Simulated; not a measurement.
# Simulated STM of Co(0001)-(2x1)-As, fcc site, part 2 of 2

Wanted: filled- and empty-state images of Co(0001)-(2x1)-As, fcc site.

Plane-wave DFT, LDA, built-in PAW (the session's first sound run).

So far, work function, upper face (eV): step 2 (relaxing the slab) 4.86; step 3 (images and spectra) 4.87.

### Step 5. The same run with other settings: scf.algorithm = "density_mixing"

Another changed input: it repeats the earlier run that gave the images with scf.algorithm to density_mixing; its output block differs too.

Contents of input.yaml:

```yaml
crystal:
  lattice:
    - [5.02, 0.0, 0.0]
    - [1.255, 2.1737237635, 0.0]
    - [0.0, 0.0, 25.1421596211]
  atoms:
    - { symbol: Co, position: [0.33333333, 0.66666667, 0.3380775609], spin: 1.7 }
    - { symbol: Co, position: [0.83333333, 0.66666667, 0.3380775609], spin: 1.7 }
    - { symbol: Co, position: [0.0, 0.0, 0.4190415684], spin: 1.7 }
    - { symbol: Co, position: [0.5, 0.0, 0.4190415684], spin: 1.7 }
    - { symbol: Co, position: [0.3340500076, 0.6661983875, 0.496218401], spin: 1.7 }
    - { symbol: Co, position: [0.8333878383, 0.6667731855, 0.4942974747], spin: 1.7 }
    - { symbol: Co, position: [-0.0109106336, 0.0110222041, 0.5703907933], spin: 1.7 }
    - { symbol: Co, position: [0.5037678213, -0.0035689449, 0.571395827], spin: 1.7 }
    - { symbol: As, position: [0.1715351163, 0.328490628, 0.642600035] }
magnetization:
  spin_polarized: true
kpoints:
  mp_grid: { grid: [18, 30, 1] }
hamiltonian:
  xc: lda
scf:
  occupations: { method: fermi_dirac, width: 0.05 }
  convergence: { dr2_threshold: 1.0e-09 }
  n_extra_bands: 20
  algorithm: density_mixing
efield:
  axis: 3
  dipole_correction: true
  ramp_position: 0.97
  ramp_width: 0.06
output:
  band_densities: [{ e_range: [-0.4, 0] }, { e_range: [0, 0.4] }]
  write_potential: true
  write_density: true
  volumetric_format: npy
```

Launch:

```sh
> dft run input.yaml --threads 4 --pin off --max-ram 12288MiB --backend cpu --events-out ev --progress --plain --runs-dir out
```

It took 22 min on 4 threads of Arm Neoverse V1, shared host; peak memory 11 GiB; 86 min of CPU time.

Tip height over the top atom over a1 and a2. Constant current at the density 4.706e-05 e/Å^3, sample bias -0.4 V.

Values in Å, 12 rows by 16 columns, each cell a mean:
```
3.10 3.12 3.13 3.12 3.10 3.05 2.98 2.90 2.78 2.70 2.67 2.71 2.80 2.90 2.98 3.05
3.11 3.13 3.13 3.11 3.08 3.03 2.96 2.88 2.77 2.70 2.67 2.72 2.81 2.91 3.00 3.07
3.13 3.15 3.14 3.11 3.07 3.01 2.94 2.86 2.76 2.68 2.67 2.72 2.82 2.93 3.02 3.09
3.15 3.17 3.16 3.13 3.08 3.01 2.93 2.84 2.74 2.67 2.65 2.71 2.82 2.93 3.03 3.10
3.17 3.19 3.18 3.15 3.09 3.02 2.93 2.83 2.72 2.65 2.63 2.70 2.81 2.93 3.03 3.11
3.17 3.20 3.20 3.17 3.11 3.03 2.93 2.83 2.71 2.63 2.62 2.68 2.79 2.91 3.02 3.11
3.17 3.20 3.21 3.19 3.13 3.06 2.96 2.84 2.71 2.63 2.61 2.66 2.77 2.89 3.01 3.10
3.16 3.20 3.21 3.19 3.15 3.08 2.98 2.86 2.73 2.63 2.60 2.65 2.75 2.87 2.99 3.08
3.14 3.18 3.20 3.19 3.16 3.09 3.00 2.88 2.75 2.65 2.61 2.65 2.74 2.86 2.97 3.06
3.12 3.17 3.19 3.18 3.15 3.09 3.01 2.90 2.77 2.67 2.63 2.66 2.75 2.85 2.95 3.04
3.10 3.14 3.17 3.17 3.14 3.09 3.01 2.91 2.78 2.69 2.65 2.68 2.76 2.86 2.95 3.03
3.09 3.13 3.15 3.15 3.12 3.07 3.00 2.91 2.79 2.70 2.66 2.70 2.78 2.87 2.96 3.03
```
Columns: a1 from 0 to 0.944; rows upwards: a2 from 0 to 0.944.

Tip height over the top atom over a1 and a2. Constant current at the density 4.613e-05 e/Å^3, sample bias -0.4 V, tip polarisation 0.4 along the up spin.

Ten even steps from '_' (2.66 Å) to '@' (3.20 Å):
```
##%%%%%%%%####**==--......::--==**##
##%%%%%%%%##**++==--......::--++**##
%%%%%%%%%%##**++==--......::--++**##
%%%%%%%%####**++==::..__..::--++**##
%%%%%%%%%%##**++--::..__..::--++**##
%%@@@@%%%%##**++--::..__..::--++##%%
@@@@@@@@%%##**==--::..____::--++##%%
@@@@@@@@%%##**++--::______..--++##%%
@@@@@@@@%%##**++--::______..--++**%%
@@@@@@@@@@%%**++--::______..--++**%%
@@@@@@@@@@%%##++--::______..--==**##
%%@@@@@@@@%%##++==::______..::==**##
%%@@@@@@@@%%##**==::..____..::==**##
%%@@@@@@@@%%##**==::..____..::==++##
%%%%@@@@@@%%##**==--..____..::==++##
##%%@@@@@@%%##**==--..____..::==++**
##%%%%@@%%%%##**==--..____..--==++**
##%%%%%%%%%%##**==--..__....--==++**
```
Columns: a1 from 0 to 0.944; rows upwards: a2 from 0 to 0.944.

Tip height over the top atom over a1 and a2. Constant current at the density 3.578e-05 e/Å^3, sample bias +0.4 V.

Values in Å, 12 rows by 16 columns, each cell a mean:
```
3.05 3.08 3.09 3.10 3.09 3.06 3.02 2.97 2.89 2.83 2.79 2.79 2.84 2.90 2.96 3.01
3.07 3.08 3.09 3.08 3.07 3.05 3.01 2.95 2.88 2.82 2.79 2.80 2.85 2.92 2.98 3.03
3.09 3.10 3.10 3.09 3.06 3.03 2.99 2.93 2.87 2.81 2.78 2.80 2.86 2.93 3.00 3.06
3.11 3.12 3.12 3.10 3.06 3.02 2.98 2.92 2.85 2.80 2.77 2.79 2.86 2.94 3.01 3.07
3.13 3.15 3.14 3.12 3.08 3.03 2.97 2.91 2.84 2.78 2.76 2.78 2.84 2.93 3.01 3.08
3.13 3.16 3.16 3.14 3.10 3.05 2.98 2.91 2.83 2.77 2.74 2.76 2.83 2.92 3.01 3.08
3.13 3.16 3.17 3.16 3.12 3.07 3.00 2.92 2.83 2.77 2.73 2.74 2.81 2.90 2.99 3.07
3.12 3.16 3.17 3.16 3.13 3.08 3.02 2.94 2.84 2.77 2.73 2.73 2.79 2.88 2.97 3.05
3.10 3.14 3.16 3.16 3.14 3.10 3.03 2.96 2.86 2.78 2.74 2.73 2.78 2.86 2.95 3.03
3.08 3.12 3.15 3.16 3.14 3.10 3.04 2.97 2.88 2.80 2.75 2.74 2.79 2.86 2.93 3.01
3.06 3.10 3.13 3.14 3.13 3.10 3.04 2.98 2.89 2.81 2.77 2.76 2.80 2.86 2.93 3.00
3.05 3.08 3.11 3.12 3.11 3.08 3.04 2.98 2.89 2.82 2.78 2.78 2.82 2.88 2.94 3.00
```
Columns: a1 from 0 to 0.944; rows upwards: a2 from 0 to 0.944.

Tip height over the top atom over a1 and a2. Constant current at the density 4.281e-05 e/Å^3, sample bias +0.4 V, tip polarisation 0.4 along the up spin.

Values in Å, 12 rows by 16 columns, each cell a mean:
```
3.05 3.07 3.09 3.09 3.09 3.07 3.04 2.99 2.92 2.86 2.82 2.81 2.85 2.90 2.96 3.01
3.06 3.08 3.08 3.08 3.07 3.05 3.02 2.97 2.91 2.85 2.82 2.82 2.86 2.91 2.97 3.02
3.08 3.09 3.09 3.08 3.07 3.04 3.00 2.96 2.90 2.84 2.81 2.82 2.86 2.93 2.99 3.04
3.09 3.11 3.11 3.09 3.07 3.04 2.99 2.94 2.88 2.83 2.80 2.81 2.86 2.93 3.00 3.05
3.11 3.13 3.13 3.11 3.08 3.04 2.99 2.94 2.87 2.82 2.79 2.80 2.85 2.92 3.00 3.06
3.11 3.14 3.14 3.13 3.10 3.05 3.00 2.94 2.86 2.81 2.77 2.78 2.84 2.91 2.99 3.06
3.11 3.14 3.15 3.14 3.12 3.07 3.01 2.95 2.87 2.80 2.76 2.77 2.82 2.90 2.98 3.05
3.10 3.14 3.15 3.15 3.13 3.09 3.03 2.96 2.87 2.81 2.76 2.76 2.81 2.88 2.96 3.04
3.08 3.12 3.15 3.15 3.13 3.10 3.05 2.98 2.89 2.82 2.77 2.76 2.80 2.87 2.95 3.02
3.07 3.11 3.14 3.14 3.13 3.10 3.05 2.99 2.90 2.83 2.78 2.77 2.80 2.86 2.94 3.00
3.05 3.09 3.12 3.13 3.12 3.10 3.05 3.00 2.92 2.85 2.80 2.79 2.82 2.87 2.93 2.99
3.04 3.08 3.10 3.11 3.11 3.09 3.05 3.00 2.92 2.85 2.81 2.80 2.83 2.88 2.94 2.99
```
Columns: a1 from 0 to 0.944; rows upwards: a2 from 0 to 0.944.

```tsv
quantity	this run	earlier run	difference
work function, upper face (eV)	4.872	4.872	-1.4e-11
work function, lower face (eV)	5.346	5.346	1.1e-11
dipole along the normal (e·Å)	0.02858	0.02858	1.5e-12
total moment (μB)	11.93	11.93	1.4e-14
decay constant at -0.4 V (Å⁻¹)	1.276	1.276	1.4e-10
corrugation at -0.4 V, setpoint from 3 Å (Å)	0.6180	0.6180	-1.5e-11
corrugation at -0.4 V, setpoint from 3 Å, polarised tip (Å)	0.5430	0.5430	-2.0e-11
decay constant at +0.4 V (Å⁻¹)	1.220	1.220	-1.6e-10
corrugation at +0.4 V, setpoint from 3 Å (Å)	0.4568	0.4568	-4.1e-11
```

Nothing in the table moves by 0.01 in its unit (for the dipole 0.5 % and 5e-5 e·Å).

### Step 6. Summary of results

| Property | Result |
| --- | --- |
| work function | 4.87 eV |
| filled states, sample bias -0.05 V, setpoint the mean density at 3 Å | corrugation 0.58 Å, highest over As |
| filled states, sample bias -0.05 V, setpoint the mean density at 4.5 Å | corrugation 0.24 Å, highest over As |
| filled states, sample bias -0.4 V, setpoint the mean density at 3 Å | corrugation 0.62 Å, highest over As |
| filled states, sample bias -0.4 V, setpoint the mean density at 4.5 Å | corrugation 0.27 Å, highest over As |
| filled states, sample bias -1.2 V, setpoint the mean density at 3 Å | corrugation 0.63 Å, highest over As |
| filled states, sample bias -1.2 V, setpoint the mean density at 4.5 Å | corrugation 0.28 Å, highest over As |
| empty states, sample bias +0.05 V, setpoint the mean density at 3 Å | corrugation 0.55 Å, highest over As |
| empty states, sample bias +0.05 V, setpoint the mean density at 4.5 Å | corrugation 0.22 Å, highest over As |
| empty states, sample bias +0.4 V, setpoint the mean density at 3 Å | corrugation 0.46 Å, highest over As |
| empty states, sample bias +0.4 V, setpoint the mean density at 4.5 Å | corrugation 0.18 Å, highest over As |
| empty states, sample bias +1.2 V, setpoint the mean density at 3 Å | corrugation 0.42 Å, highest over As |
| empty states, sample bias +1.2 V, setpoint the mean density at 4.5 Å | corrugation 0.17 Å, highest over As |

In words: The bright spots lie over As in the filled states and over As in the empty states, with corrugations from 0.17 to 0.63 Å. Between 3 and 5 Å the density falls as exp(−2κz) with κ from 1.17 to 1.30 Å⁻¹, so the current drops by a factor of 10 to 14 per ångström. A spin-polarised tip changes the corrugation; over all biases run the largest change is from 0.58 to 0.48 Å. Windows of 0.1 eV or less hold few states of the mesh, so their images are sensitive to sampling. The Tersoff-Hamann model takes an s-wave tip and leaves out forces between tip and sample. The in-plane cell was held at the value typed in, not relaxed. The magnetic order is the one reached from the typed start; other orders were not compared. Spin-orbit coupling is left out.

[Logs are printed without paths, hosts, clocks, repeated set-up lines and the standing remarks that a program may print on its own settings, such as how far it seeks lower states.]

[Hosts, paths, dates, database ids (printed as entryN), source tags and the programs' standing remarks are cut or masked in the printed files.]
